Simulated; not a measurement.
## OCH3 on Cu(100), bridge start, 2x2 cell: work function, bands and core levels

Wanted: core-level shifts and unfolded surface bands for OCH3 on Cu(100), bridge start, 2x2 cell.

Method: DFT, PBE, plane-wave PAW, scalar-relativistic; PAW set soft_1.

Most raw output is cut from this account.

### 1. Set-up

The cell holds 5 atoms: 5 Cu. Its edges and angles: a = 2.567 Å, b = 2.567 Å, c = 22.260 Å, α = 90.0°, β = 90.0°, γ = 90.0°. It derives from Cu. Vacuum lies along c.

### 2. The clean face

The clean face is the reference for what the added atoms change.

File input.yaml:

```yaml
crystal:
  lattice:
    - [2.5667976157, 0.0, 0.0]
    - [0.0, 2.5667976157, 0.0]
    - [0.0, 0.0, 22.26]
  atoms:
    - { symbol: Cu, position: [0.0, 0.0, 0.663072776] }
    - { symbol: Cu, position: [0.5, 0.5, 0.581536388] }
    - { symbol: Cu, position: [0.0, 0.0, 0.5] }
    - { symbol: Cu, position: [0.5, 0.5, 0.418463612] }
    - { symbol: Cu, position: [0.0, 0.0, 0.336927224] }
kpoints:
  mp_grid: { grid: [16, 16, 1] }
scf:
  occupations: { method: fermi_dirac, width: 0.05 }
  n_extra_bands: 12
hamiltonian:
  xc: pbe
  pseudopotentials: { kind: paw, paw: { folder: soft_1 } }
output:
  forces: true
  write_potential: true
  volumetric_format: []
  dos:
    projected: true
    de: 0.05
    e_range: [-30, 12]
    method: { smearing: { sigma: 0.1, scheme: gaussian } }
efield:
  axis: 3
  dipole_correction: true
relax:
  f_tol: 0.03
  max_steps: 50
  constraints: [{ sites: [2, 3, 4] }]
```

Run with:

```
dft run input.yaml --threads 8 --pin off --max-ram 40960MiB --backend cuda --events-out ev --progress --plain --runs-dir out
```

Run time: 3.8 s. Hardware: 1 × NVIDIA GB200 with 8 threads of Arm Neoverse V2, shared host; peak memory 1.2 GiB; 5.5 s of CPU time.

Step by step:

| step | energy less that of the first step (eV) | largest force component (eV/Å) |
| --- | --- | --- |
| 1 | 0.0000 | 0.2282 |
| 2 | -0.0045 | 0.1511 |
| 3 | -0.0074 | 0.0108 |
| 4 | -0.0074 | 0.0106 |

The run keeps the 8 symmetry operations that it works with, so distortions that break them were not tested.

The atoms that moved most (Å):

| atom | dx | dy | dz | length |
| --- | --- | --- | --- | --- |
| Cu1 | 0.000 | 0.000 | -0.061 | 0.061 |

Final coordinates:

```xyz
5
Lattice="2.5668 0.0000 0.0000 0.0000 2.5668 0.0000 0.0000 0.0000 22.2600" Properties=species:S:1:pos:R:3
Cu    0.0000    0.0000   14.6991
Cu    1.2834    1.2834   12.9494
Cu    0.0000    0.0000   11.1300
Cu    1.2834    1.2834    9.3150
Cu    0.0000    0.0000    7.5000
```

Numbers from this step:

| Quantity | Value |
| --- | --- |
| free energy | -33124.6988 eV |
| energy at zero smearing | -33124.6914 eV |
| smearing term TS | 0.01474 eV |
| Fermi energy | 3.971 eV |
| symmetry operations | 8 |
| zero of energy | Fermi level |
| share of occupied states in no projected shell | 0.0135 of the occupied states in the window |
| DOS at the Fermi level | 1.81 states/eV/cell |
| work function, upper face | 4.451 eV |
| work function, lower face | 4.468 eV |

This run's widths, added to any smearing of the DOS itself: Gaussian 0.15 eV, Lorentzian 0.05 eV plus 0.08 an eV of depth. The intensity by binding energy, zero at the Fermi level; values in % of the maximum within 13 eV:

| binding energy (eV) | 21.2 eV | 150 eV | 250 eV | 1486.7 eV | 9251.7 eV |
| --- | --- | --- | --- | --- | --- |
| -1.0 | 0.780 | 0.774 | 0.778 | 0.799 | 1.25 |
| -0.5 | 1.11 | 1.11 | 1.11 | 1.15 | 1.96 |
| 0.0 | 3.05 | 2.96 | 3.00 | 3.74 | 20.5 |
| 0.5 | 6.33 | 6.16 | 6.22 | 7.52 | 36.6 |
| 1.0 | 13.8 | 13.7 | 13.7 | 14.8 | 40.6 |
| 1.5 | 79.2 | 79.2 | 79.2 | 79.4 | 85.2 |
| 2.0 | 90.0 | 90.1 | 90.0 | 89.9 | 89.3 |
| 2.5 | 77.5 | 77.5 | 77.5 | 77.4 | 77.9 |
| 3.0 | 66.9 | 65.9 | 66.5 | 67.4 | 71.1 |
| 3.5 | 47.1 | 46.4 | 46.9 | 47.5 | 51.3 |
| 4.0 | 39.7 | 39.0 | 39.5 | 40.7 | 57.7 |
| 4.5 | 21.7 | 21.3 | 21.5 | 23.0 | 52.6 |
| 5.0 | 9.76 | 9.54 | 9.69 | 11.2 | 45.2 |
| 5.5 | 4.34 | 4.22 | 4.30 | 5.64 | 36.6 |
| 6.0 | 2.44 | 2.36 | 2.41 | 3.60 | 31.5 |
| 6.5 | 1.48 | 1.43 | 1.46 | 2.41 | 24.7 |
| 7.0 | 1.01 | 0.973 | 1.000 | 1.84 | 21.7 |
| 7.5 | 0.739 | 0.705 | 0.728 | 1.47 | 19.2 |
| 8.0 | 0.544 | 0.519 | 0.536 | 1.07 | 13.7 |
| 8.5 | 0.419 | 0.402 | 0.413 | 0.798 | 9.92 |
| 9.0 | 0.328 | 0.318 | 0.325 | 0.543 | 5.69 |
| 9.5 | 0.264 | 0.258 | 0.262 | 0.356 | 2.57 |
| 10.0 | 0.221 | 0.217 | 0.219 | 0.273 | 1.52 |
| 10.5 | 0.189 | 0.186 | 0.188 | 0.224 | 1.06 |

The planar mean, electrostatic potential oscillates, so the rows of the table below give means over windows of 1.78 Å about each position, cut where the curve ends. Its maxima inside the range that stand out by 2 % of the span (Å: eV): 8.5: -1.90, 10.2: -1.83, 12.0: -1.80, 13.8: -2.59. Its minima: 7.6: -16.2, 9.3: -16.7, 11.1: -16.6, 12.9: -16.7, 14.7: -16.5.

From the Fermi level. Planar mean, electrostatic potential against z; means over each step:

| z (Å) | planar mean, electrostatic potential (eV) |
| --- | --- |
| 0.89 | 4.46 |
| 2.67 | 4.47 |
| 4.45 | 4.44 |
| 6.23 | 1.02 |
| 8.01 | -9.33 |
| 9.79 | -9.54 |
| 11.57 | -9.50 |
| 13.35 | -9.97 |
| 15.13 | -7.53 |
| 16.91 | 4.19 |
| 18.69 | 4.45 |
| 20.47 | 4.45 |

The spectra weight each projected shell by its atomic cross section (Dirac–Hartree–Slater) and angular factor, for unpolarised light with the analyser at 60° from the beam. Broadening, on top of any smearing of the DOS itself: a Gaussian of 0.15 eV and a Lorentzian of 0.05 eV plus 0.08 times the binding energy (full widths), Fermi edge at 77 K. Each atom is damped by exp[−depth/(λ cos θ)], θ = 30° from the normal, λ from the universal curve. Curves are cut 10 eV under the photon energy, above any shell that the free atom's threshold puts out of reach, or at the lower edge of the window: 10.7 eV at 21.2 eV, 10.7 eV at 150 eV, 10.7 eV at 250 eV, 10.7 eV at 1486.7 eV and 10.7 eV at 9251.7 eV. Dipole terms alone, which is rough above 3 keV; no background, satellites or final-state effects.

How the area divides among the shells (%):

| shell | 21.2 eV | 150 eV | 250 eV | 1486.7 eV | 9251.7 eV |
| --- | --- | --- | --- | --- | --- |
| Cu 4s | 0.4 | 0.3 | 0.4 | 3.8 | 52.0 |
| Cu 3d | 99.5 | 99.7 | 99.6 | 96.1 | 47.6 |

Cross sections used, in Mb an electron:

| shell | 21.2 eV | 150 eV | 250 eV | 1486.7 eV | 9251.7 eV |
| --- | --- | --- | --- | --- | --- |
| Cu 4s | 0.027 | 0.011 | 0.0056 | 2.8e-4 | 5.4e-6 |
| Cu 3d | 0.80 | 0.44 | 0.17 | 8.0e-4 | 5.7e-7 |

At the Fermi level the DOS is 1.81 states/eV a cell.

### 3. Relaxation

System of this step: Cu20H3CO. The cell holds 25 atoms: 3 H, 1 C, 1 O and 20 Cu. Its edges and angles: a = 5.134 Å, b = 5.134 Å, c = 25.510 Å, α = 90.0°, β = 90.0°, γ = 90.0°. It derives from Cu. How the cell was made: adsorbate; added: OCH3; site: bridge; coverage 0.25 monolayer; cell: 2x2; on one face. Regions: ad, 5 atoms (3 H, 1 C and 1 O); L1, 4 atoms (4 Cu); L2, 4 atoms (4 Cu); L3, 4 atoms (4 Cu); rest, 8 atoms (8 Cu). Vacuum lies along c.

The cut or typed positions aren't at rest, and spectra shift with geometry, so the relaxation comes first. 12 atoms are held to stand for the bulk. A dipole correction cancels the field between unlike faces.

File input.yaml:

```yaml
crystal:
  lattice:
    - [5.1335952314, 0.0, 0.0]
    - [0.0, 5.1335952314, 0.0]
    - [0.0, 0.0, 25.51]
  atoms:
    - { symbol: H, position: [0.452126549, 0.0, 0.705997648] }
    - { symbol: H, position: [0.15432158, 0.173367778, 0.705997648] }
    - { symbol: H, position: [0.154159711, 0.826632222, 0.705997648] }
    - { symbol: C, position: [0.252468276, 0.0, 0.691101529] }
    - { symbol: O, position: [0.250700809, 0.0, 0.635437083] }
    - { symbol: Cu, position: [0.0, 0.0, 0.578596629] }
    - { symbol: Cu, position: [0.5, 0.0, 0.578596629] }
    - { symbol: Cu, position: [0.0, 0.5, 0.578596629] }
[... 13 atom lines left out ...]
    - { symbol: Cu, position: [0.0, 0.0, 0.294002352] }
    - { symbol: Cu, position: [0.5, 0.0, 0.294002352] }
    - { symbol: Cu, position: [0.0, 0.5, 0.294002352] }
    - { symbol: Cu, position: [0.5, 0.5, 0.294002352] }
kpoints:
  mp_grid: { grid: [6, 6, 1] }
scf:
  occupations: { method: fermi_dirac, width: 0.05 }
  n_extra_bands: 19
hamiltonian:
  xc: pbe
  pseudopotentials: { kind: paw, paw: { folder: soft_1 } }
output:
  forces: true
  write_potential: true
  volumetric_format: []
efield:
  axis: 3
  dipole_correction: true
relax:
  f_tol: 0.03
  max_steps: 45
  constraints: [{ sites: [13, 14, 15, 16, 17, 18, 19, 20, 21, 22, 23, 24] }]
```

Wall time 23 s (1 × NVIDIA GB200 with 8 threads); peak memory 1.7 GiB.

This run has no spin polarisation although its electron count is odd.

The steps of the relaxation:

| step | energy less that of the first step (eV) | largest force component (eV/Å) |
| --- | --- | --- |
| 1 | 0.0000 | 0.5889 |
| 2 | -0.0646 | 0.3809 |
| 3 | -0.1083 | 0.0661 |
| 4 | -0.1089 | 0.0479 |
| 5 | -0.1091 | 0.0158 |
| 6 | -0.1096 | 0.0258 |
| 7 | -0.1115 | 0.0494 |
| 8 | -0.1309 | 0.2244 |
| 9 | -0.1437 | 0.1891 |
| 10 | -0.1724 | 0.2533 |
| 11 | -0.1886 | 0.0647 |
| 12 | -0.1889 | 0.1169 |
| 13 | -0.1958 | 0.0113 |
| 14 | -0.1965 | 0.1594 |
| 15 | -0.1977 | 0.0327 |
| 16 | -0.1983 | 0.0050 |

The atoms that moved most (Å):

| atom | dx | dy | dz | length |
| --- | --- | --- | --- | --- |
| H3 | -0.386 | 0.909 | 0.070 | 0.990 |
| H2 | 0.471 | 0.533 | -0.631 | 0.951 |
| C4 | -0.010 | 0.324 | -0.137 | 0.352 |
| O5 | -0.002 | -0.348 | 0.026 | 0.349 |
| H1 | -0.129 | 0.055 | 0.051 | 0.149 |
| Cu8 | -0.015 | -0.002 | -0.107 | 0.108 |
| Cu9 | 0.015 | -0.001 | -0.107 | 0.108 |
| Cu7 | 0.034 | 0.012 | 0.043 | 0.056 |

This step gave:

| Property | Result |
| --- | --- |
| free energy | -133364.7478 eV |
| energy at zero smearing | -133364.7207 eV |
| smearing term TS | 0.05429 eV |
| Fermi energy | 3.328 eV |
| symmetry operations | 1 |
| work function, upper face | 4.038 eV |
| work function, lower face | 4.540 eV |

The relaxation ends 7.9 meV an atom lower, with a largest force component of 0.0050 eV/Å on the free atoms. Between step 2 and this run (25 atoms) the value for the work function, upper face moves from 4.45 eV to 4.04 eV (-9 %).

### 4. Bands by layer

The main run: bands along the zone's path, each state's share in the top and middle regions, the DOS and the planar potential. The cell holds 4 small cells, so the bands are unfolded.

File input.yaml:

```yaml
crystal:
  lattice:
    - [5.1335952314, 0.0, 0.0]
    - [0.0, 5.1335952314, 0.0]
    - [0.0, 0.0, 25.51]
  atoms:
    - { symbol: H, position: [0.426909929, 0.0106765443, 0.7079781621] }
    - { symbol: H, position: [0.2460487414, 0.2771248513, 0.6812517776] }
    - { symbol: H, position: [0.0788927237, 1.0036850121, 0.7087507352] }
    - { symbol: C, position: [0.2505434041, 0.0630940025, 0.6857116276] }
    - { symbol: O, position: [0.2503213303, -0.0677765867, 0.6364598018] }
    - { symbol: Cu, position: [-0.0063120221, 0.0020928617, 0.5803218128] }
    - { symbol: Cu, position: [0.5065260378, 0.0023742851, 0.5802958639] }
    - { symbol: Cu, position: [-0.0029941857, 0.4996313321, 0.5744168177] }
[... 13 atom lines left out ...]
    - { symbol: Cu, position: [0.0, 0.0, 0.294002352] }
    - { symbol: Cu, position: [0.5, 0.0, 0.294002352] }
    - { symbol: Cu, position: [0.0, 0.5, 0.294002352] }
    - { symbol: Cu, position: [0.5, 0.5, 0.294002352] }
kpoints:
  mp_grid: { grid: [8, 8, 1] }
scf:
  occupations: { method: fermi_dirac, width: 0.05 }
  n_extra_bands: 20
hamiltonian:
  xc: pbe
  pseudopotentials: { kind: paw, paw: { folder: soft_1 } }
output:
  forces: true
  write_potential: true
  volumetric_format: []
  dos:
    projected:
      site_lists:
        adsorbate: [0, 1, 2, 3, 4]
        layer_1: [5, 6, 7, 8]
        layer_2: [9, 10, 11, 12]
        layer_3: [13, 14, 15, 16]
        other_layers: [17, 18, 19, 20, 21, 22, 23, 24]
    de: 0.05
    e_range: [-30, 12]
    method: { smearing: { sigma: 0.15, scheme: gaussian } }
  eigenstates:
    kpoints:
      - [0.0, 0.0, 0.0]
      - [-0.07142857, -0.07142857, 0.0]
      - [-0.14285714, -0.14285714, 0.0]
      - [-0.21428571, -0.21428571, 0.0]
      - [-0.28571429, -0.28571429, 0.0]
      - [-0.35714286, -0.35714286, 0.0]
      # [... 24 more points ...]
      - [0.0, -0.2, 0.0]
      - [0.0, -0.1, 0.0]
    e_range: [-8.0, 4.0]
    unfold:
      supercell_matrix: [[2, 0, 0], [0, 2, 0], [0, 0, 1]]
      layers:
        axis: 3
        edges: [0.137201, 0.392982, 0.401015, 0.601738, 0.608389, 0.86555]
efield:
  axis: 3
  dipole_correction: true
```

It took 9.5 s on 1 × NVIDIA GB200 with 8 threads; peak memory 4.3 GiB; 44 s of CPU time.

Numbers from this step:

```
free energy               : -133364.7624 eV
energy at zero smearing   : -133364.7337 eV
smearing term TS          : 0.05747 eV
Fermi energy              : 3.332 eV
DOS at the Fermi level    : 6.861 states/eV/cell
work function, upper face : 4.039 eV
```

A(k,E), total over k along the path and E. Zero: Fermi level.

Ten even steps from '0' (0.2 eV⁻¹) to '9' (11.1 eV⁻¹), each cell a mean:
```
00010000000000000000000000000000100
00100000000000000000000000000001000
11000000000000000000000000000010111
00000000000000000000001000001101100
00000000000000000000001000012111000
00000000000000000000000100122200000
00010000000000000001000123321000000
00011101001100000110001133110000000
33222121221222222211112322111112233
88876544455678887666667655555567888
66789998888999999988776666666788766
33344468998877777788887777776654333
33334555566665556677888888876543333
34445567654333333334444333455554443
55566543343322222333332222234566555
44432211111222222221112223334333444
11111110011001110001111222210000111
00000011000100000100011000000000000
00000001000000100000110000000000000
00000001111000000001110000000000000
00000000100000000000100000000000000
00000000010000000001000000000000000
```
Columns: k along the path (Å⁻¹) from 0 to 4.18; rows upwards: E (eV) from -7.7 to 3.28.

A(k,E), top over k along the path and E. Zero: Fermi level.

Ten even steps from '_' (0.01 eV⁻¹) to '@' (0.63 eV⁻¹), each cell a mean:
```
______________....__--::--##@@##--::--__..____________________________
________________......==::........==..__....__________________..______
__________________..__..--::::::--..__::______________________________
____________________......------..__..________________________________
______________________::..______....__________________________________
________________________....__..::____________________________________
__________________..______..::..______..________....__________________
______....__....____....__......__....________........__..____________
......................::::....................::::::::::::::::::::....
........::::::::::::::::::::::::::::::::::::::::::......::::::........
......::::::::::::::::::::::::::::::::::::::....::....::::::::........
..::::......::::::::::::::::::::::::::::::::::::::::::::::........::..
::::::::::--------::::::::::::::::::::::::::::::::::::::::::::::::::::
----------------------::::::::::------------======================----
..............................................::::::::::::::::::::....
......____________________________________..............______........
______________________________________________________________________
__________________________________________..__________________________
------::::::::::::::::::::::::::::::::::::::::::::::::::::::::::::----
@@@@@@@@@@%%############****************####%%@@@@@@@@@@@@@@@@@@@@@@@@
++++++++++********++==----------======++++++++==================++++++
......................::..........::........................::........
```
Columns: k along the path (Å⁻¹) from 0 to 4.18; rows upwards: E (eV) from -7.7 to 3.28.

A(k,E), middle over k along the path and E. Zero: Fermi level.

Values in eV⁻¹, 12 rows by 16 columns, each cell a mean:
```
0.49 0.65 0.25 0.18 0.22 0.17 0.08 0.12 0.24 0.35 0.16 0.19 0.19 0.33 0.66 0.39
0.85 0.38 0.33 0.24 0.24 0.27 0.28 0.29 0.25 0.20 0.38 0.17 0.30 0.74 0.80 0.96
0.26 0.49 0.38 0.36 0.24 0.30 0.26 0.29 0.24 0.33 0.61 0.40 0.80 1.17 0.78 0.23
0.32 0.55 0.57 0.49 0.52 0.35 0.42 0.38 0.46 0.42 0.63 1.61 1.68 0.78 0.33 0.32
1.85 1.42 1.25 1.16 1.15 1.31 1.26 1.26 1.11 1.09 1.66 1.67 1.17 1.09 1.36 1.85
5.00 5.20 5.01 4.33 4.45 5.18 5.64 5.41 4.88 4.57 4.31 3.97 3.73 4.15 5.04 5.00
2.11 2.46 3.32 4.46 5.06 4.86 4.57 4.75 5.16 5.53 5.32 5.14 4.74 3.90 2.58 2.10
2.81 3.24 3.92 4.14 3.27 2.27 2.04 2.15 2.59 2.83 2.57 2.51 3.06 3.30 3.15 2.81
2.86 2.57 1.81 1.17 1.26 1.59 1.69 1.65 1.41 1.26 1.58 2.21 2.41 2.48 2.64 2.87
0.37 0.34 0.61 0.67 0.54 0.65 0.58 0.63 0.63 0.65 1.07 0.67 0.40 0.29 0.32 0.37
0.14 0.13 0.16 0.53 0.48 0.30 0.37 0.32 0.41 0.64 0.25 0.15 0.14 0.13 0.13 0.14
0.07 0.07 0.08 0.24 0.55 0.42 0.34 0.41 0.52 0.39 0.10 0.08 0.08 0.07 0.07 0.07
```
Columns: k along the path (Å⁻¹) from 0 to 4.18; rows upwards: E (eV) from -7.7 to 3.28.

A(k,E), bottom over k along the path and E. Zero: Fermi level.

Ten even steps from '_' (0.03 eV⁻¹) to '@' (4.78 eV⁻¹), each cell a mean:
```
______..______________________________________........__________..____
____..________________________________________________________..______
....______________________________________________________....____....
____________________________________..__________________..::......____
______________________..__________..________..________..::......______
________________________..__......____________::____::::....__________
______..____________________..________..________------::..____________
__________..__..____....__________....______....--::..________________
----::..::............::::::::::::::........::--................::----
##%%%%##**++======++****##%%%%%%##********####++++++++==++++**##%%%%##
******##%%@@@@%%%%%%%%%%%%%%%%%%%%%%%%####****++++********##%%##******
----------==++##%%%%%%##**********##%%%%@@%%########******++==--------
::::::--==++++++++++++++++++==++++++++****############**++==--::::::::
----======++++**++==--::::::::::::::----------::::::--============----
++++++++++==--::::----::::::::::::::::--::::::::::::::----==++++++++++
------::::::..........::::::::::::::::........::::::::--::::::::------
__________....____..____..........____........::::....________________
______________..__________________________....________________________
________________________________________..____________________________
______________________________________________________________________
______________________________________________________________________
______________________________________________________________________
```
Columns: k along the path (Å⁻¹) from 0 to 4.18; rows upwards: E (eV) from -7.7 to 3.28.

[end of part 1 of 2]

[Logs are printed without paths, hosts, clocks, repeated set-up lines and the standing remarks that a program may print on its own settings, such as how far it seeks lower states.]

[Hosts, paths, dates, database ids (printed as entryN), source tags and the programs' standing remarks are cut or masked in the printed files.]

[Maps of the electrostatic potential energy from the program leave out the sawtooth potential of an applied field or a dipole correction, so their vacuum need not be flat; work functions include it.]
